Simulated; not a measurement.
# Simulated STM of Au(110)-(2x1)-S added row, part 3 of 4

Wanted: filled- and empty-state images of Au(110)-(2x1)-S added row.

Plane-wave DFT, PBE-D3(BJ), built-in PAW (the session's first sound run).

So far, work function, upper face (eV): step 2 (relaxation) 5.64; step 3 (band densities for the images) 5.64.

## Step 4: Another functional: hamiltonian.xc = "r2scan"

This step: plane-wave DFT, r2SCAN, built-in PAW; Tersoff-Hamann images, but for the change named below.

The geometry is kept and the functional is r2SCAN; other changes against the main runs: but for the change named below files, cutoff 420 → 500 and no dispersion term, which doesn't act on the electrons.

Input file input.yaml:

```yaml
crystal:
  lattice:
    - [4.08, 0.0, 0.0]
    - [0.0, 5.7699913345, 0.0]
    - [0.0, 0.0, 23.6699913345]
  atoms:
    - { symbol: Au, position: [0.0, 0.0, 0.359104483] }
    - { symbol: Au, position: [0.0, 0.5, 0.359104483] }
    - { symbol: Au, position: [0.5, 0.25, 0.4200465346] }
    - { symbol: Au, position: [0.5, 0.75, 0.4200465346] }
    - { symbol: Au, position: [0.0, 0.0, 0.4817789607] }
    - { symbol: Au, position: [0.0, 0.5, 0.4874792919] }
    - { symbol: Au, position: [0.5, 0.2557383039, 0.5452049607] }
    - { symbol: Au, position: [0.5, 0.7442616961, 0.5452049607] }
    - { symbol: Au, position: [0.0, 0.0, 0.6033624197] }
    - { symbol: S, position: [0.5, 0.0, 0.6500137328] }
kpoints:
  mp_grid: { grid: [14, 10, 1] }
hamiltonian:
  xc: r2scan
scf:
  occupations: { method: fermi_dirac, width: 0.05 }
  convergence: { dr2_threshold: 1.0e-09 }
  n_extra_bands: 22
efield:
  axis: 3
  dipole_correction: true
  ramp_position: 0.97
  ramp_width: 0.06
output:
  band_densities: [{ e_range: [-1.0, 0] }, { e_range: [0, 1.0] }]
  write_potential: true
  write_density: true
  volumetric_format: npy
```

The run is started by

```console
> dft run input.yaml --threads 4 --pin off --max-ram 6144MiB --backend cpu --events-out ev --progress --plain --runs-dir out
```

Numbers of over 12 decimals in the logs are rounded to 6 here.

What it wrote:

```text
[...]
Crystal: 10 atoms, lattice volume = 557.229 Å³
Basis set: ecut = 500 eV, 14201 PW (Γ), exchange–correlation on 120×180×720 points (64 copies of the dense FFT grid, shifted against one another)
Bands: 111, of which v1, the nominal top of the filled ones, is band 89 counted from 1 (88 counted from 0)
Symmetry: 4 space group operations
[...]
k-points: 48 of 140
[...]
SCF iter   1: F=—  HF=-119374.519206 eV  |F-HF|=—  |Δ(HF+E_count)|=         —  Δρ=8.47e-3  dr2=8.25e-1  dr2_τ=5.21e-2  ethr=1.77e-3  p=-0.138 e·Å  D=-4.47e-2 V/Å  ΔV_dip=1.06 eV  dr2_dipole=1.70e-1  V_vac-E_F(+/−)=5.89/4.83 eV  ⟨swp⟩=8.0  Hψ=23461  notcnv=0  defer=372
[...]
SCF iter  13: F=-119374.463430 eV  HF=-119374.463430 eV  |F-HF|=1.06e-9  |Δ(HF+E_count)|=  4.51e-10  Δρ=1.08e-7  dr2=9.38e-10  dr2_τ=6.27e-12  ethr=1.00e-12  p=-0.109 e·Å  D=-3.55e-2 V/Å  ΔV_dip=0.84 eV  dr2_dipole=3.35e-10  V_vac-E_F(+/−)=5.82/4.98 eV  ⟨swp⟩=6.0  Hψ=14757  notcnv=0
SCF 1 converged in 13 iterations: F = -119374.463430 eV  dr2 = 9.38e-10
[...]
SCF converged after 13 iterations
an eigenvalue changed by more than its tolerance at an iteration that met the thresholds in force, so the SCF went on 2 times, its first undamped step at iteration 11: the last check found none over its tolerance
Free energy (F): -119374.463430 eV
[...]
Internal energy: -119374.436946 eV  (E = F + TS)
E sigma→0 (E₀):  -119374.450188 eV
Entropy (-TS):   -0.026483 eV (-2.648 meV/atom)
Fermi energy:    2.045262 eV
Dipole field:    D = -0.035449 V/Å  (p = -0.109162 e·Å, saw-weighted, corrected)
Work function:   Φ+ = 5.8163 eV   Φ− = 4.9772 eV
[...]
--- Band table (eV; the first three rows and the last of 48) ---
  k-point 0: bands = [... 85 lower, 0.7740, 2.0980, 2.1191, 2.2944, 2.6593, 3.4652, 3.5127, 4.7282, ... 18 higher]
  k-point 1: bands = [... 85 lower, 0.7563, 1.4240, 2.1620, 2.1700, 2.7192, 3.4416, 4.3535, 4.7806, ... 18 higher]
  k-point 2: bands = [... 85 lower, 0.5820, 0.7668, 1.6172, 2.2793, 2.7195, 4.3528, 4.4737, 4.9082, ... 18 higher]
  k-point 47: bands = [... 85 lower, 0.8345, 0.8446, 1.5399, 1.5426, 2.4144, 2.4777, 2.8574, 3.6875, ... 18 higher]
--- Band densities, each state counted as filled ---
  window                                       electrons  max residual (eV)  cut levels
  e_range: [-1, 0]                              3.957143             1.4e-6           0
  e_range: [0, 1]                               3.128571             4.4e-4           0
```

The job ended after 2.3 min (4 threads of Intel Xeon 6975P-C (Granite Rapids), shared host; peak memory 5 GiB).

This step gave:

| Quantity | Value |
| --- | --- |
| energy at zero smearing | -119374.4502 eV |
| work function, upper face | 5.816 eV |
| work function, lower face | 4.977 eV |
| dipole along the normal | -0.1092 e·Å |
| decay constant at -1 V | 1.457 Å⁻¹ |
| decay constant at +1 V | 1.247 Å⁻¹ |
| step between the vacuum levels | 0.8391 eV |

Tip height over the top atom over a1 and a2. Constant current at the density 4.395e-06 e/Å^3, sample bias -1 V.

Values in Å, 12 rows by 16 columns, each cell a mean:
```
3.44 3.48 3.55 3.62 3.69 3.75 3.78 3.81 3.81 3.80 3.77 3.72 3.66 3.59 3.51 3.45
3.38 3.42 3.50 3.58 3.65 3.70 3.74 3.77 3.77 3.76 3.73 3.68 3.62 3.54 3.46 3.40
3.26 3.31 3.39 3.48 3.56 3.62 3.66 3.68 3.69 3.67 3.64 3.59 3.52 3.44 3.35 3.28
3.07 3.13 3.22 3.32 3.41 3.47 3.52 3.54 3.55 3.53 3.50 3.44 3.37 3.28 3.18 3.10
2.82 2.89 3.00 3.11 3.20 3.27 3.32 3.35 3.36 3.34 3.30 3.24 3.16 3.06 2.95 2.85
2.60 2.68 2.80 2.92 3.02 3.10 3.15 3.18 3.19 3.17 3.13 3.07 2.98 2.87 2.74 2.63
2.64 2.72 2.84 2.96 3.06 3.13 3.18 3.21 3.22 3.20 3.16 3.10 3.01 2.90 2.78 2.67
2.89 2.96 3.06 3.17 3.26 3.33 3.38 3.40 3.41 3.39 3.36 3.30 3.22 3.12 3.01 2.92
3.13 3.18 3.27 3.37 3.45 3.52 3.56 3.58 3.59 3.58 3.54 3.49 3.42 3.33 3.23 3.15
3.30 3.35 3.42 3.51 3.58 3.64 3.69 3.71 3.72 3.70 3.67 3.62 3.55 3.47 3.39 3.32
3.40 3.44 3.51 3.59 3.66 3.72 3.76 3.78 3.79 3.77 3.74 3.69 3.63 3.56 3.48 3.42
3.45 3.48 3.55 3.63 3.69 3.75 3.79 3.81 3.82 3.80 3.77 3.73 3.66 3.59 3.52 3.46
```
Columns: a1 from 0 to 0.967; rows upwards: a2 from 0 to 0.978.

Tip height over the top atom over a1 and a2. Constant current at the density 7.857e-06 e/Å^3, sample bias +1 V.

Ten even steps from '_' (2.11 Å) to '@' (3.89 Å):
```
%%%%%%%%%%%%@@@@@@@@@@@@@@@@@@@@@@@@@@@@@@@@@@@@@@%%%%%%%%%%
%%%%%%%%%%%%%%@@@@@@@@@@@@@@@@@@@@@@@@@@@@@@@@@@%%%%%%%%%%%%
######%%%%%%%%%%@@@@@@@@@@@@@@@@@@@@@@@@@@@@@@%%%%%%%%%%####
##########%%%%%%%%%%@@@@@@@@@@@@@@@@@@@@@@%%%%%%%%%%########
****##########%%%%%%%%%%%%%%%%%%%%%%%%%%%%%%%%%%##########**
**********############%%%%%%%%%%%%%%%%%%############********
++++++++**********##########################**********++++++
========++++++++******************************++++++++======
----------======++++++++++++++++++++++++++++++======--------
......::::::------==========================------::::::....
______......::::::--------------------------::::::......____
________......::::::----------------------::::::......______
__........::::--------==================--------::::........
::::::::------========++++++++++++++++++========------::::::
------======++++++++++******************++++++++++======----
====++++++++**********##################**********++++++++==
++++**********##############%%%%%%##############**********++
********##########%%%%%%%%%%%%%%%%%%%%%%%%%%##########******
############%%%%%%%%%%%%@@@@@@@@@@@@@@%%%%%%%%%%%%##########
########%%%%%%%%%%@@@@@@@@@@@@@@@@@@@@@@@@@@%%%%%%%%%%######
##%%%%%%%%%%%%@@@@@@@@@@@@@@@@@@@@@@@@@@@@@@@@@@%%%%%%%%%%%%
%%%%%%%%%%%%%%@@@@@@@@@@@@@@@@@@@@@@@@@@@@@@@@@@%%%%%%%%%%%%
%%%%%%%%%%%%@@@@@@@@@@@@@@@@@@@@@@@@@@@@@@@@@@@@@@%%%%%%%%%%
```
Columns: a1 from 0 to 0.967; rows upwards: a2 from 0 to 0.978.

The work function comes to 5.82 eV, +0.18 eV from the first level.

## Step 5: Another functional: hamiltonian.xc = "lda"

This step: plane-wave DFT, LDA, built-in PAW; Tersoff-Hamann images, but for the change named below.

The geometry is kept and the functional is LDA; other changes against the main runs: but for the change named below files and no dispersion term, which doesn't act on the electrons.

input.yaml: that of step 4 with these lines changed.

```diff
@@ -19,3 +19,3 @@
 hamiltonian:
-  xc: r2scan
+  xc: lda
 scf:
```

What it wrote:

```text
[...]
Crystal: 10 atoms, lattice volume = 557.229 Å³
Basis set: ecut = 420 eV, 10881 PW (Γ)
Bands: 111, of which v1, the nominal top of the filled ones, is band 89 counted from 1 (88 counted from 0)
Symmetry: 4 space group operations
[...]
k-points: 48 of 140
[...]
SCF iter   1: F=—  HF=-116650.142298 eV  |F-HF|=—  |Δ(HF+E_count)|=         —  Δρ=5.50e-3  dr2=1.32e0  ethr=1.77e-3  p=-0.138 e·Å  D=-4.47e-2 V/Å  ΔV_dip=1.06 eV  dr2_dipole=5.89e-1  V_vac-E_F(+/−)=5.97/4.91 eV  ⟨swp⟩=8.7  Hψ=25146  notcnv=0  defer=368
[...]
SCF iter  10: F=-116650.058693 eV  HF=-116650.058693 eV  |F-HF|=1.70e-9  |Δ(HF+E_count)|=   1.71e-8  Δρ=2.20e-7  dr2=4.85e-10  ethr=1.00e-12  p=-0.064 e·Å  D=-2.06e-2 V/Å  ΔV_dip=0.49 eV  dr2_dipole=2.77e-11  V_vac-E_F(+/−)=5.87/5.39 eV  ⟨swp⟩=18.5  Hψ=24037  notcnv=0
SCF 1 converged in 10 iterations: F = -116650.058693 eV  dr2 = 4.85e-10
[...]
SCF converged after 10 iterations
Free energy (F): -116650.058693 eV
[...]
Internal energy: -116650.030863 eV  (E = F + TS)
E sigma→0 (E₀):  -116650.044778 eV
Entropy (-TS):   -0.027830 eV (-2.783 meV/atom)
Fermi energy:    1.810826 eV
Dipole field:    D = -0.020638 V/Å  (p = -0.063553 e·Å, saw-weighted, corrected)
Work function:   Φ+ = 5.8740 eV   Φ− = 5.3855 eV
[...]
--- Band table (eV; the first three rows and the last of 48) ---
  k-point 0: bands = [... 85 lower, 0.7050, 1.8689, 1.8870, 2.0779, 2.3867, 3.1125, 3.1341, 4.2211, ... 18 higher]
  k-point 1: bands = [... 85 lower, 0.6746, 1.2784, 1.8786, 1.9426, 2.4205, 3.1282, 3.9266, 4.2824, ... 18 higher]
  k-point 2: bands = [... 85 lower, 0.5090, 0.6564, 1.3784, 2.0580, 2.4265, 3.9291, 4.0810, 4.4049, ... 18 higher]
  k-point 47: bands = [... 85 lower, 0.7239, 0.7345, 1.3889, 1.4339, 2.1680, 2.2287, 2.5801, 3.3406, ... 18 higher]
--- Band densities, each state counted as filled ---
  window                                       electrons  max residual (eV)  cut levels
  e_range: [-1, 0]                              4.442857             3.6e-6           0
  e_range: [0, 1]                               3.428571             4.9e-4           0
```

The job ended after 52 s (4 threads; peak memory 3.4 GiB; 3.4 min of CPU time).

This step gave:

```
energy at zero smearing        : -116650.0448 eV
work function, upper face      : 5.874 eV
work function, lower face      : 5.385 eV
dipole along the normal        : -0.06355 e·Å
decay constant at -1 V         : 1.449 Å⁻¹
decay constant at +1 V         : 1.248 Å⁻¹
step between the vacuum levels : 0.4885 eV
```

Tip height over the top atom over a1 and a2. Constant current at the density 5.720e-06 e/Å^3, sample bias -1 V.

Values in Å, 12 rows by 16 columns, each cell a mean:
```
3.42 3.46 3.53 3.61 3.68 3.74 3.78 3.80 3.81 3.79 3.76 3.71 3.65 3.57 3.50 3.44
3.36 3.40 3.47 3.55 3.63 3.69 3.73 3.75 3.76 3.74 3.71 3.66 3.60 3.52 3.44 3.37
3.24 3.28 3.37 3.45 3.53 3.59 3.64 3.66 3.67 3.65 3.62 3.57 3.50 3.41 3.33 3.26
3.03 3.09 3.18 3.27 3.36 3.42 3.47 3.50 3.50 3.49 3.45 3.40 3.32 3.23 3.13 3.05
2.80 2.86 2.96 3.07 3.16 3.23 3.28 3.31 3.31 3.30 3.26 3.20 3.12 3.02 2.91 2.82
2.61 2.68 2.79 2.91 3.00 3.08 3.13 3.16 3.17 3.15 3.11 3.05 2.96 2.85 2.74 2.64
2.71 2.77 2.88 2.99 3.08 3.16 3.21 3.24 3.24 3.23 3.19 3.13 3.04 2.94 2.83 2.73
2.95 3.00 3.10 3.20 3.29 3.35 3.40 3.43 3.43 3.42 3.38 3.32 3.25 3.15 3.05 2.97
3.16 3.21 3.29 3.38 3.46 3.53 3.57 3.60 3.60 3.59 3.55 3.50 3.43 3.34 3.25 3.17
3.32 3.36 3.44 3.52 3.60 3.66 3.70 3.72 3.73 3.71 3.68 3.63 3.57 3.49 3.40 3.34
3.40 3.44 3.51 3.59 3.67 3.72 3.76 3.79 3.79 3.78 3.75 3.70 3.63 3.56 3.48 3.42
3.44 3.48 3.55 3.62 3.69 3.75 3.79 3.81 3.82 3.80 3.77 3.73 3.66 3.59 3.51 3.45
```
Columns: a1 from 0 to 0.967; rows upwards: a2 from 0 to 0.95.

Tip height over the top atom over a1 and a2. Constant current at the density 1.053e-05 e/Å^3, sample bias +1 V.

Ten even steps from '_' (2.13 Å) to '@' (3.89 Å):
```
%%%%%%%%%%%%%%@@@@@@@@@@@@@@@@@@@@@@@@@@@@@@@@@@%%%%%%%%%%%%
####%%%%%%%%%%%%@@@@@@@@@@@@@@@@@@@@@@@@@@@@@@%%%%%%%%%%%%##
##########%%%%%%%%%%@@@@@@@@@@@@@@@@@@@@@@%%%%%%%%%%########
****##########%%%%%%%%%%%%%%%%%%%%%%%%%%%%%%%%%%##########**
************##########%%%%%%%%%%%%%%%%%%##########**********
++++++++++**********######################**********++++++++
----========++++++++**********************++++++++========--
::::::::------========++++++++++++++++++========------::::::
____......::::::--------==============--------::::::......__
________......::::::----------------------::::::......______
____......::::::--------==============--------::::::......__
::::::::------========++++++++++++++++++========------::::::
----========++++++++**********************++++++++========--
++++++++++**********######################**********++++++++
************##########%%%%%%%%%%%%%%%%%%##########**********
****##########%%%%%%%%%%%%%%%%%%%%%%%%%%%%%%%%%%##########**
##########%%%%%%%%%%@@@@@@@@@@@@@@@@@@@@@@%%%%%%%%%%########
####%%%%%%%%%%%%@@@@@@@@@@@@@@@@@@@@@@@@@@@@@@%%%%%%%%%%%%##
%%%%%%%%%%%%%%@@@@@@@@@@@@@@@@@@@@@@@@@@@@@@@@@@%%%%%%%%%%%%
%%%%%%%%%%%%@@@@@@@@@@@@@@@@@@@@@@@@@@@@@@@@@@@@@@%%%%%%%%%%
```
Columns: a1 from 0 to 0.967; rows upwards: a2 from 0 to 0.95.

The work function comes to 5.87 eV, +0.24 eV from the first level.

## Step 6: A changed input

This step: plane-wave DFT, PBE-D3(BJ), built-in PAW; Tersoff-Hamann images.

A run with a changed input: it repeats the earlier run that gave the images with kpoints.mp_grid.grid from [14, 10, 1] to [4, 3, 1]; its output block differs too.

input.yaml: that of step 5 with these lines changed.

```diff
@@ -17,5 +17,6 @@
 kpoints:
-  mp_grid: { grid: [14, 10, 1] }
+  mp_grid: { grid: [4, 3, 1] }
 hamiltonian:
-  xc: lda
+  xc: pbe
+  dispersion: d3bj
 scf:
```

What it wrote:

```text
[...]
Crystal: 10 atoms, lattice volume = 557.229 Å³
Basis set: ecut = 420 eV, 10881 PW (Γ)
Bands: 111, of which v1, the nominal top of the filled ones, is band 89 counted from 1 (88 counted from 0)
Symmetry: 4 space group operations
[...]
k-points: 6 of 12
[...]
SCF iter   1: F=—  HF=-119247.656202 eV  |F-HF|=—  |Δ(HF+E_count)|=         —  Δρ=3.65e-3  dr2=6.88e-1  ethr=1.77e-3  p=-0.138 e·Å  D=-4.47e-2 V/Å  ΔV_dip=1.06 eV  dr2_dipole=2.78e-1  V_vac-E_F(+/−)=5.56/4.50 eV  ⟨swp⟩=8.3  Hψ=3048  notcnv=0  defer=38
[...]
SCF iter  10: F=-119247.617513 eV  HF=-119247.617513 eV  |F-HF|=1.11e-8  |Δ(HF+E_count)|=   5.55e-8  Δρ=3.57e-7  dr2=9.23e-10  ethr=1.00e-12  p=-0.080 e·Å  D=-2.61e-2 V/Å  ΔV_dip=0.62 eV  dr2_dipole=1.79e-11  V_vac-E_F(+/−)=5.59/4.98 eV  ⟨swp⟩=16.7  Hψ=3242  notcnv=0
SCF 1 converged in 10 iterations: F = -119247.617513 eV  dr2 = 9.23e-10
[...]
SCF converged after 10 iterations
Free energy (F): -119247.617513 eV
[...]
Internal energy: -119247.581398 eV  (E = F + TS)
E sigma→0 (E₀):  -119247.599456 eV
Entropy (-TS):   -0.036115 eV (-3.612 meV/atom)
Fermi energy:    2.197299 eV
Dipole field:    D = -0.026060 V/Å  (p = -0.080251 e·Å, saw-weighted, corrected)
Work function:   Φ+ = 5.5946 eV   Φ− = 4.9778 eV
[...]
--- Band table (eV; the first three rows and the last of 6) ---
  k-point 0: bands = [... 85 lower, 0.9772, 2.1777, 2.1942, 2.3631, 2.6950, 3.4609, 3.4687, 4.5992, ... 18 higher]
  k-point 1: bands = [... 85 lower, 0.5297, 0.8198, 1.5468, 2.4702, 2.8949, 3.8219, 5.0241, 5.6644, ... 18 higher]
  k-point 2: bands = [... 85 lower, 0.9450, 1.4113, 2.2676, 2.4797, 2.6750, 3.1052, 4.2061, 4.4635, ... 18 higher]
  k-point 5: bands = [... 85 lower, 0.8940, 1.4747, 1.7158, 1.8614, 1.9770, 2.6741, 3.2276, 3.9407, ... 18 higher]
--- Band densities, each state counted as filled ---
  window                                       electrons  max residual (eV)  cut levels
  e_range: [-1, 0]                              4.000000             2.9e-6           0
  e_range: [0, 1]                               3.666667             1.7e-4           0
```

Elapsed: 6.6 s, on 4 threads; peak memory 1.5 GiB.

```
                                    quantity  this run  earlier run  difference
              work function, upper face (eV)     5.595        5.639      -0.044
              work function, lower face (eV)     4.978        4.970      0.0077
               dipole along the normal (e·Å)  -0.08025     -0.08699      0.0067
                decay constant at -1 V (Å⁻¹)     1.393        1.420      -0.027
corrugation at -1 V, setpoint from 3.5 Å (Å)     1.391        1.281        0.11
                decay constant at +1 V (Å⁻¹)     1.231        1.212       0.019
corrugation at +1 V, setpoint from 3.5 Å (Å)     2.113        1.763        0.35
```

What moves beyond 0.01 in its unit (for the dipole 0.5 % and 5e-5 e·Å, for corrugations under 0.1 Å a tenth of their size): corrugation at +1 V, setpoint from 3.5 Å (+0.35 Å), dipole along the normal (+0.00674 e·Å), corrugation at -1 V, setpoint from 3.5 Å (+0.11 Å), work function, upper face (-0.0441 eV) and decay constant at -1 V (-0.0269 Å⁻¹), among others.

The change shows in the results, which are not taken further.

(Part 3 of 4 ends here.)

[Logs are printed without paths, hosts, clocks, repeated set-up lines and the standing remarks that a program may print on its own settings, such as how far it seeks lower states.]

[Hosts, paths, dates, database ids (printed as entryN), source tags and the programs' standing remarks are cut or masked in the printed files.]
